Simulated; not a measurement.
# Simulated STM of Au(110)-(1x2)-As, hollow site, part 2 of 3

Wanted: filled- and empty-state images of Au(110)-(1x2)-As, hollow site.

Plane-wave DFT, PBEsol, built-in PAW (the session's first sound run).

So far, work function, upper face (eV): step 2 (relaxation) 4.78.

### Step 3. Band densities for the images

This step: plane-wave DFT, PBEsol, built-in PAW; Tersoff-Hamann images.

In the Tersoff-Hamann model the current follows the density of the states between the Fermi level and the bias, at the tip's place. That density is a faint tail, so the mesh is dense, empty bands are added and converged tightly, and narrow windows give the spectrum.

input.yaml reads:

```yaml
crystal:
  lattice:
    - [8.16, 0.0, 0.0]
    - [0.0, 2.8849956672, 0.0]
    - [0.0, 0.0, 23.4912402513]
  atoms:
    - { symbol: Au, position: [0.0, 0.0, 0.3618370043] }
    - { symbol: Au, position: [0.5, 0.0, 0.3618370043] }
    - { symbol: Au, position: [0.25, 0.5, 0.4232427802] }
    - { symbol: Au, position: [0.75, 0.5, 0.4232427802] }
    - { symbol: Au, position: [-0.0110299817, 0.0, 0.4857335641] }
    - { symbol: Au, position: [0.5110299817, 0.0, 0.4857335641] }
    - { symbol: Au, position: [0.25, 0.5, 0.5408989559] }
    - { symbol: Au, position: [0.75, 0.5, 0.5567092185] }
    - { symbol: Au, position: [0.0058373413, 0.0, 0.6098272259] }
    - { symbol: Au, position: [0.4941626587, 0.0, 0.6098272259] }
    - { symbol: As, position: [0.25, 0.5, 0.6570464564] }
kpoints:
  mp_grid: { grid: [8, 20, 1] }
hamiltonian:
  xc: pbesol
scf:
  occupations: { method: fermi_dirac, width: 0.05 }
  convergence: { dr2_threshold: 1.0e-09 }
  n_extra_bands: 23
efield:
  axis: 3
  dipole_correction: true
  ramp_position: 0.97
  ramp_width: 0.06
output:
  band_densities:
    - { e_range: [-0.1, 0] }
    - { e_range: [-0.5, 0] }
    - { e_range: [-1.0, 0] }
    - { e_range: [0, 0.1] }
    - { e_range: [0, 0.5] }
    - { e_range: [0, 1.0] }
    - { e_range: [-2.0, -1.8] }
    - { e_range: [-1.8, -1.6] }
    - { e_range: [-1.6, -1.4] }
    - { e_range: [-1.4, -1.2] }
    - { e_range: [-1.2, -1.0] }
    - { e_range: [-1.0, -0.8] }
    - { e_range: [-0.8, -0.6] }
    - { e_range: [-0.6, -0.4] }
    - { e_range: [-0.4, -0.2] }
    - { e_range: [-0.2, 0.0] }
    - { e_range: [0.0, 0.2] }
    - { e_range: [0.2, 0.4] }
    - { e_range: [0.4, 0.6] }
    - { e_range: [0.6, 0.8] }
    - { e_range: [0.8, 1.0] }
    - { e_range: [1.0, 1.2] }
    - { e_range: [1.2, 1.4] }
    - { e_range: [1.4, 1.6] }
    - { e_range: [1.6, 1.8] }
    - { e_range: [1.8, 2.0] }
  band_residual_tolerance: 0.0001
  dos: { projected: true, e_range: [-5, 4] }
  write_potential: true
  write_density: true
  volumetric_format: npy
```

Started as:

```
$ dft run input.yaml --threads 4 --pin off --max-ram 12288MiB --backend cpu --events-out ev --progress --plain --runs-dir out
```

Numbers of over 12 decimals in the logs are rounded to 6 here.

The program printed:

```text
[...]
Crystal: 11 atoms, lattice volume = 553.021 Å³
Basis set: ecut = 420 eV, 10817 PW (Γ)
Bands: 126, of which v1, the nominal top of the filled ones, is band 103 counted from 1 (102 counted from 0)
Symmetry: 4 space group operations
[...]
k-points: 55 of 160
[...]
SCF iter   1: F=—  HF=-134880.826018 eV  |F-HF|=—  |Δ(HF+E_count)|=         —  Δρ=4.24e-3  dr2=7.66e-1  ethr=1.77e-3  p=-0.019 e·Å  D=-6.15e-3 V/Å  ΔV_dip=0.14 eV  dr2_dipole=3.34e-1  V_vac-E_F(+/−)=4.81/4.66 eV  ⟨swp⟩=7.9  Hψ=29907  notcnv=0  defer=401
[...]
SCF iter  10: F=-134880.789348 eV  HF=-134880.789348 eV  |F-HF|=7.57e-10  |Δ(HF+E_count)|=   2.86e-8  Δρ=2.90e-7  dr2=6.27e-10  ethr=1.00e-12  p=0.042 e·Å  D=1.38e-2 V/Å  ΔV_dip=-0.32 eV  dr2_dipole=3.35e-12  V_vac-E_F(+/−)=4.78/5.10 eV  ⟨swp⟩=23.3  Hψ=34465  notcnv=0
SCF 1 converged in 10 iterations: F = -134880.789348 eV  dr2 = 6.27e-10
[...]
WARN: The output density's exchange-correlation potential varies sharply where the density is thin. Do not read a vacuum level from v_tot or v_xc, or from such a field of the output density. On a cell that repeats whose density bears no net charge and no dipole along the vacuum's axis use v_es (v_loc + v_h of the components); under efield.dipole_correction with no amplitude use v_es + v_field, which holds any externa [...]
SCF converged after 10 iterations
Free energy (F): -134880.789348 eV
[...]
Internal energy: -134880.753909 eV  (E = F + TS)
E sigma→0 (E₀):  -134880.771628 eV
Entropy (-TS):   -0.035438 eV (-3.222 meV/atom)
Fermi energy:    3.424495 eV
Dipole field:    D = 0.013809 V/Å  (p = 0.042202 e·Å, saw-weighted, corrected)
Work function:   Φ+ = 4.7793 eV   Φ− = 5.1037 eV
[...]
--- Band table (eV; the first three rows and the last of 55) ---
  k-point 0: bands = [... 99 lower, 1.6980, 1.7217, 1.8410, 1.9914, 2.0925, 2.8850, 4.0520, 4.4695, ... 19 higher]
  k-point 1: bands = [... 99 lower, 1.6113, 1.8077, 1.9135, 2.1152, 2.2332, 3.1202, 4.1051, 4.5489, ... 19 higher]
  k-point 2: bands = [... 99 lower, 1.6362, 1.8618, 2.1732, 2.2402, 2.6711, 3.6001, 4.2530, 4.7716, ... 19 higher]
  k-point 54: bands = [... 99 lower, 3.6934, 3.8040, 4.1428, 4.1583, 4.7851, 5.3292, 5.9217, 5.9638, ... 19 higher]
--- Band densities, each state counted as filled ---
  window                                       electrons  max residual (eV)  cut levels
  e_range: [-0.1, 0]                            0.362500             2.4e-6           0
  e_range: [-0.5, 0]                            1.800000             2.4e-6           0
  e_range: [-1, 0]                              3.775000             2.4e-6           0
  e_range: [0, 0.1]                             0.487500             9.0e-6           0
  e_range: [0, 0.5]                             1.850000             4.3e-5           0
  e_range: [0, 1]                               3.850000             4.3e-5           0
  e_range: [-2, -1.8]                           4.475000             2.4e-6           0
  e_range: [-1.8, -1.6]                         2.800000             2.5e-6           0
  e_range: [-1.6, -1.4]                         1.212500             1.8e-6           0
  e_range: [-1.4, -1.2]                         1.112500             1.9e-6           0
  e_range: [-1.2, -1]                           0.950000             1.9e-6           0
  e_range: [-1, -0.8]                           1.012500             1.9e-6           0
  e_range: [-0.8, -0.6]                         0.650000             2.0e-6           0
  e_range: [-0.6, -0.4]                         0.525000             1.8e-6           0
  e_range: [-0.4, -0.2]                         0.725000             2.3e-6           0
  e_range: [-0.2, 0]                            0.862500             2.4e-6           0
  e_range: [0, 0.2]                             0.825000             4.3e-5           0
  e_range: [0.2, 0.4]                           0.600000             4.3e-5           0
  e_range: [0.4, 0.6]                           0.762500             3.8e-5           0
  e_range: [0.6, 0.8]                           0.787500             3.1e-5           0
  e_range: [0.8, 1]                             0.875000             3.4e-5           0
  e_range: [1, 1.2]                             0.700000             3.0e-5           0
  e_range: [1.2, 1.4]                           1.000000             3.2e-5           0
  e_range: [1.4, 1.6]                           0.350000             2.7e-5           0
  e_range: [1.6, 1.8]                           0.675000             3.0e-5           0
  e_range: [1.8, 2]                             0.687500             2.7e-5           0
```

Wall time 2.3 min (4 threads of Arm Neoverse V2, shared host); peak memory 4.2 GiB.

Reading the cycles: dr2 is the Hartree energy of the density residual (eV), the measure of convergence; HF is the Harris–Foulkes estimate of the energy, which meets the free energy F at convergence.

This step gave:

- energy at zero smearing: -134880.7716 eV
- work function, upper face: 4.779 eV
- work function, lower face: 5.104 eV
- dipole along the normal: 0.04220 e·Å
- decay constant at -0.1 V: 1.320 Å⁻¹
- decay constant at -0.5 V: 1.309 Å⁻¹
- decay constant at -1 V: 1.303 Å⁻¹
- decay constant at +0.1 V: 1.218 Å⁻¹
- decay constant at +0.5 V: 1.234 Å⁻¹
- decay constant at +1 V: 1.183 Å⁻¹
- step between the vacuum levels: -0.3244 eV

Tip height over the top atom over a1 and a2. Constant current at the density 4.224e-06 e/Å^3, sample bias +0.1 V.

Values in Å, 12 rows by 16 columns, each cell a mean:
```
3.43 3.62 3.76 3.83 3.85 3.80 3.70 3.54 3.32 3.06 2.79 2.58 2.52 2.66 2.91 3.18
3.43 3.62 3.75 3.83 3.84 3.80 3.70 3.54 3.31 3.05 2.78 2.56 2.51 2.65 2.90 3.18
3.42 3.62 3.75 3.83 3.84 3.80 3.70 3.53 3.31 3.04 2.77 2.55 2.49 2.64 2.89 3.17
3.42 3.61 3.75 3.82 3.84 3.79 3.69 3.53 3.30 3.03 2.75 2.53 2.47 2.62 2.88 3.16
3.41 3.61 3.74 3.82 3.83 3.79 3.69 3.53 3.29 3.02 2.74 2.52 2.46 2.61 2.87 3.15
3.41 3.61 3.74 3.82 3.83 3.79 3.69 3.52 3.29 3.02 2.74 2.51 2.45 2.60 2.87 3.15
3.41 3.61 3.74 3.82 3.83 3.79 3.69 3.53 3.29 3.02 2.74 2.51 2.46 2.60 2.87 3.15
3.42 3.61 3.75 3.82 3.84 3.79 3.69 3.53 3.30 3.03 2.75 2.53 2.47 2.61 2.88 3.16
3.42 3.61 3.75 3.82 3.84 3.80 3.69 3.53 3.30 3.04 2.76 2.54 2.49 2.63 2.89 3.17
3.43 3.62 3.75 3.83 3.84 3.80 3.70 3.54 3.31 3.05 2.77 2.56 2.50 2.65 2.90 3.17
3.43 3.62 3.76 3.83 3.85 3.80 3.70 3.54 3.32 3.05 2.78 2.57 2.52 2.66 2.91 3.18
3.43 3.62 3.76 3.83 3.85 3.80 3.70 3.54 3.32 3.06 2.79 2.58 2.52 2.66 2.91 3.18
```
Columns: a1 from 0 to 0.967; rows upwards: a2 from 0 to 0.95.

Tip height over the top atom over a1 and a2. Constant current at the density 2.298e-06 e/Å^3, sample bias -0.1 V.

Ten even steps from '_' (2.15 Å) to '@' (3.87 Å):
```
**##%%%%@@@@@@@@@@@@@@@@%%%%##****++==--::..____..::--==++**
**##%%%%@@@@@@@@@@@@@@@@%%%%##**++++==::....____....::==++++
**##%%%%@@@@@@@@@@@@@@@@%%%%##**++++--::....____....::--++++
**##%%%%@@@@@@@@@@@@@@@@%%%%##**++==--::..________..::--==++
**##%%%%@@@@@@@@@@@@@@@@%%%%##**++==--::..________..::--==++
**##%%%%@@@@@@@@@@@@@@@@%%%%##**++==--::..________..::--==++
**##%%%%@@@@@@@@@@@@@@@@%%%%##**++==--::..________..::--==++
**##%%%%@@@@@@@@@@@@@@@@%%%%##**++==--::..________..::--==++
**##%%%%@@@@@@@@@@@@@@@@%%%%##**++==--::..________..::--==++
**##%%%%@@@@@@@@@@@@@@@@%%%%##**++==--::..________..::--==++
**##%%%%@@@@@@@@@@@@@@@@%%%%##**++==--::..________..::--==++
**##%%%%@@@@@@@@@@@@@@@@%%%%##**++==--::..________..::--==++
**##%%%%@@@@@@@@@@@@@@@@%%%%##**++==--::..________..::--==++
**##%%%%@@@@@@@@@@@@@@@@%%%%##**++==--::..________..::--==++
**##%%%%@@@@@@@@@@@@@@@@%%%%##**++==--::..________..::--==++
**##%%%%@@@@@@@@@@@@@@@@%%%%##**++==--::..________..::--==++
**##%%%%@@@@@@@@@@@@@@@@%%%%##**++++--::....____....::--++++
**##%%%%@@@@@@@@@@@@@@@@%%%%##**++++==::....____....::==++++
**##%%%%@@@@@@@@@@@@@@@@%%%%##****++==--::..____..::--==++**
**##%%%%@@@@@@@@@@@@@@@@%%%%##****++==--::..____..::--==++**
```
Columns: a1 from 0 to 0.967; rows upwards: a2 from 0 to 0.95.

Tip height over the top atom over a1 and a2. Constant current at the density 9.247e-06 e/Å^3, sample bias -0.5 V.

Ten even steps from '0' (2.35 Å) to '9' (3.89 Å):
```
667889999998876654321000012345
677889999998877654321000012345
677889999998877654321000012345
677889999998877654321000012345
677899999999877654321000012345
677899999999877654321000012345
678899999999887654321000012345
678899999999887654321000012345
678899999999887654321000012345
678899999999887654321000012345
678899999999887654321000012345
678899999999887654321000012345
678899999999887654321000012345
677899999999877654321000012345
677899999999877654321000012345
677889999998877654321000012345
677889999998877654321000012345
677889999998877654321000012345
667889999998876654321000012345
667889999998876654321000012345
```
Columns: a1 from 0 to 0.967; rows upwards: a2 from 0 to 0.95.

Tip height over the top atom over a1 and a2. Constant current at the density 1.580e-05 e/Å^3, sample bias -1 V.

Ten even steps from '0' (2.47 Å) to '9' (3.88 Å):
```
567889999998876543221000012234
567889999998876543221000012234
567889999998876543221000012234
567889999998876543221000012234
667889999998876653211000011235
677899999999877653211000011235
677899999999877653211000011235
677899999999877653211000011235
677899999999877653211000011235
677899999999877653211000011235
677899999999877653211000011235
677899999999877653211000011235
677899999999877653211000011235
677899999999877653211000011235
667889999998876653211000011235
567889999998876543221000012234
567889999998876543221000012234
567889999998876543221000012234
567889999998876543221000012234
567889999998876543221000012234
```
Columns: a1 from 0 to 0.967; rows upwards: a2 from 0 to 0.95.

Density over a1 and a2. Constant height 3.5 Å over the top atom, sample bias -1 V.

Ten even steps from '_' (0.17 × 1e-5 e/Å³) to '@' (4.59 × 1e-5 e/Å³):
```
..::--==++**########**++==--::....________________________..
..::--==++**##%%%%##**++==--::....________________________..
..::--==++**##%%%%##**++==--::....________________________..
..::--==**##%%%%%%%%##**==--::....________________________..
..::--==**##%%%%%%%%##**==--::....________________________..
..::--++**##%%@@@@%%##**++--::....________________________..
::::--++**##%%@@@@%%##**++--::::..________________________..
::::==++**%%@@@@@@@@%%**++==::::..________________________..
::::==++**%%@@@@@@@@%%**++==::::..________________________..
::::==++**%%@@@@@@@@%%**++==::::..________________________..
::::==++**%%@@@@@@@@%%**++==::::..________________________..
::::==++**%%@@@@@@@@%%**++==::::..________________________..
::::--++**##%%@@@@%%##**++--::::..________________________..
..::--++**##%%@@@@%%##**++--::....________________________..
..::--==**##%%%%%%%%##**==--::....________________________..
..::--==**##%%%%%%%%##**==--::....________________________..
..::--==++**##%%%%##**++==--::....________________________..
..::--==++**##%%%%##**++==--::....________________________..
..::--==++**########**++==--::....________________________..
..::--==++**########**++==--::....________________________..
```
Columns: a1 from 0 to 0.967; rows upwards: a2 from 0 to 0.95.

Table of local density of states 4 A over the top atom by energy, zero at the Fermi level; values in e/(Å³ eV):

```
energy (eV)  mean over the cell  over As (atom 11)  over Au (atom 9)
      -1.90              8.5e-7             2.0e-6            6.8e-7
      -1.70              1.2e-6             2.9e-6            9.9e-7
      -1.50              2.2e-6             4.6e-6            1.9e-6
      -1.30              3.7e-6             1.0e-5            2.0e-6
      -1.10              6.4e-6             1.9e-5            3.6e-6
      -0.90              4.1e-6             1.1e-5            2.8e-6
      -0.70              3.6e-6             9.2e-6            2.6e-6
      -0.50              1.8e-6             4.9e-6            1.2e-6
      -0.30              6.2e-6             1.6e-5            4.5e-6
      -0.10              5.7e-6             1.6e-5            3.8e-6
      -0.05              6.1e-6             1.6e-5            4.4e-6
       0.05              1.3e-5             2.8e-5            1.0e-5
       0.10              1.0e-5             2.4e-5            7.9e-6
       0.30              4.9e-6             1.5e-5            2.9e-6
       0.50              6.7e-6             1.7e-5            5.2e-6
       0.70              1.4e-5             3.3e-5            9.9e-6
       0.90              1.2e-5             3.1e-5            7.7e-6
       1.10              1.7e-5             4.6e-5            1.0e-5
       1.30              2.6e-5             7.2e-5            1.7e-5
       1.50              1.6e-5             3.6e-5            1.2e-5
       1.70              2.4e-5             6.4e-5            1.6e-5
       1.90              1.7e-5             4.1e-5            1.3e-5
```

States from -0.1 to 0 eV. Table of planar mean of the window's density by height over the top atom:

| height over the top atom (Å) | planar mean of the window's density (e/Å³) |
| --- | --- |
| 1.50 | 3.9e-4 |
| 1.75 | 2.1e-4 |
| 2.00 | 1.1e-4 |
| 2.25 | 6.0e-5 |
| 2.50 | 3.1e-5 |
| 2.75 | 1.6e-5 |
| 3.00 | 8.5e-6 |
| 3.25 | 4.4e-6 |
| 3.50 | 2.3e-6 |
| 3.75 | 1.2e-6 |
| 4.00 | 6.1e-7 |
| 4.25 | 3.2e-7 |
| 4.50 | 1.6e-7 |
| 4.75 | 8.4e-8 |
| 5.00 | 4.4e-8 |
| 5.25 | 2.3e-8 |
| 5.50 | 1.2e-8 |
| 5.75 | 6.1e-9 |
| 6.00 | 3.2e-9 |
| 6.25 | 1.7e-9 |
| 6.50 | 8.6e-10 |
| 6.75 | 4.5e-10 |

Projected DOS per atom over height of the atomic layer and energy from the Fermi level. Layers: Au2 Au2 Au2 Au2 Au2 As from below.

Values in states/eV, 22 rows by 6 columns, each cell a mean:
```
0.14 0.14 0.21 0.18 0.14 0.32
0.08 0.18 0.23 0.21 0.22 0.41
0.16 0.13 0.17 0.23 0.33 0.59
0.12 0.15 0.13 0.19 0.29 0.39
0.21 0.21 0.18 0.21 0.26 0.54
0.21 0.20 0.17 0.18 0.17 0.37
0.28 0.24 0.20 0.21 0.20 0.42
0.30 0.30 0.20 0.22 0.23 0.49
0.25 0.23 0.21 0.18 0.23 0.63
0.29 0.24 0.28 0.20 0.27 0.81
0.28 0.24 0.25 0.25 0.22 0.64
0.34 0.26 0.30 0.29 0.29 0.63
0.53 0.30 0.45 0.30 0.42 0.75
1.10 0.83 0.84 0.51 0.58 0.61
3.45 2.65 2.27 1.33 0.89 0.30
3.56 2.01 1.83 2.52 1.81 0.43
2.82 2.11 1.84 2.57 2.64 0.59
3.18 1.62 2.11 1.85 2.06 0.46
2.23 1.43 1.57 1.59 2.24 0.33
2.63 2.09 2.29 1.68 2.76 0.36
1.94 2.23 2.23 2.27 2.71 0.53
1.73 2.86 1.97 2.31 2.64 0.59
```
Columns: height of the atomic layer (Å) from 8.5 to 15.4 (not evenly spaced); rows upwards: energy from the Fermi level (eV) from -4.97 to 3.92.

Band density in the ca plane at fractional y = 0.500, with atoms of Au and As within 0.2 Å of it.

Values in units of 1e-3 Å⁻³, 12 rows by 16 columns, each cell a mean:
```
0.4 1.0 0.8 0.4 0.7 0.7 0.7 0.8 0.5 0.1 0.0 0.0 0.0 0.0 0.0 0.0
0.4 1.1 1.6 1.3 0.8 1.4 2.2 0.6 0.2 0.1 0.0 0.0 0.0 0.0 0.0 0.0
0.3 1.2 2.2 3.7 1.0 1.6 4.4 1.0 0.1 0.0 0.0 0.0 0.0 0.0 0.0 0.0
0.3 1.2 2.0 2.6 1.0 1.6 3.8 0.8 0.1 0.0 0.0 0.0 0.0 0.0 0.0 0.0
0.4 1.1 1.3 0.9 0.7 1.2 1.6 0.6 0.3 0.1 0.0 0.0 0.0 0.0 0.0 0.0
0.4 1.0 0.7 0.3 0.7 0.7 0.6 0.8 0.6 0.2 0.1 0.0 0.0 0.0 0.0 0.0
0.4 1.2 0.7 0.4 0.7 0.7 0.6 0.6 0.9 0.7 0.2 0.0 0.0 0.0 0.0 0.0
0.3 0.9 1.3 1.9 0.9 1.5 1.9 2.0 5.0 3.5 0.7 0.1 0.0 0.0 0.0 0.0
0.2 0.8 2.6 6.1 1.3 7.2 8.7 6.0 5.4 6.0 1.4 0.1 0.0 0.0 0.0 0.0
0.2 0.8 2.7 5.1 1.3 5.1 5.6 5.0 7.1 5.8 1.2 0.1 0.0 0.0 0.0 0.0
0.3 1.0 0.9 1.1 0.8 0.9 1.3 1.2 3.1 2.3 0.5 0.0 0.0 0.0 0.0 0.0
0.4 1.1 0.7 0.3 0.7 0.7 0.5 0.7 0.7 0.5 0.1 0.0 0.0 0.0 0.0 0.0
```
Columns run along c (16.0 Å, from fractional 0.29 to 0.97 of the cell), rows up along a (8.2 Å). Atoms in or near the plane, at fractional coordinates: Au at (0.42, 0.25), Au at (0.42, 0.75), Au at (0.54, 0.25), Au at (0.56, 0.75), As at (0.66, 0.25).

Band density in the ca plane at fractional y = 0.500, with atoms of Au and As within 0.2 Å of it.

Ten even steps from '0' (-0.011 Å⁻³) to '9' (0.071 Å⁻³), each cell a mean:
```
11122211111111111111221111111111111111111111
11112211111111111111221111111111111111111111
11111112222111112222211111111111111111111111
11111123333211123442211111111111111111111111
11111123553211124653211111111111111111111111
11111113663111124763221111111111111111111111
11111123444211124553211111111111111111111111
11111122222211122322211111111111111111111111
11112211111111111111221111111111111111111111
11122211111111111111221111111111111111111111
11122211111111111111221111111111111111111111
11122211111111111111121111111111111111111111
11112211111111111111122222111111111111111111
11111112222111122221223333221111111111111111
11111123333212233321245444422111111111111111
11111223554112466741356214532111111111111111
11111223664112478951366103532111111111111111
11111223443212344531246434532111111111111111
11111122222111223321234444321111111111111111
11112211111111112211122222211111111111111111
11122211111111111111111111111111111111111111
11122211111111111111221111111111111111111111
```
Columns run along c (16.0 Å, from fractional 0.29 to 0.97 of the cell), rows up along a (8.2 Å). Atoms in or near the plane, at fractional coordinates: Au at (0.42, 0.25), Au at (0.42, 0.75), Au at (0.54, 0.25), Au at (0.56, 0.75), As at (0.66, 0.25).

(Continued in part 3 of 3.)

[Logs are printed without paths, hosts, clocks, repeated set-up lines and the standing remarks that a program may print on its own settings, such as how far it seeks lower states.]

[Hosts, paths, dates, database ids (printed as entryN), source tags and the programs' standing remarks are cut or masked in the printed files.]
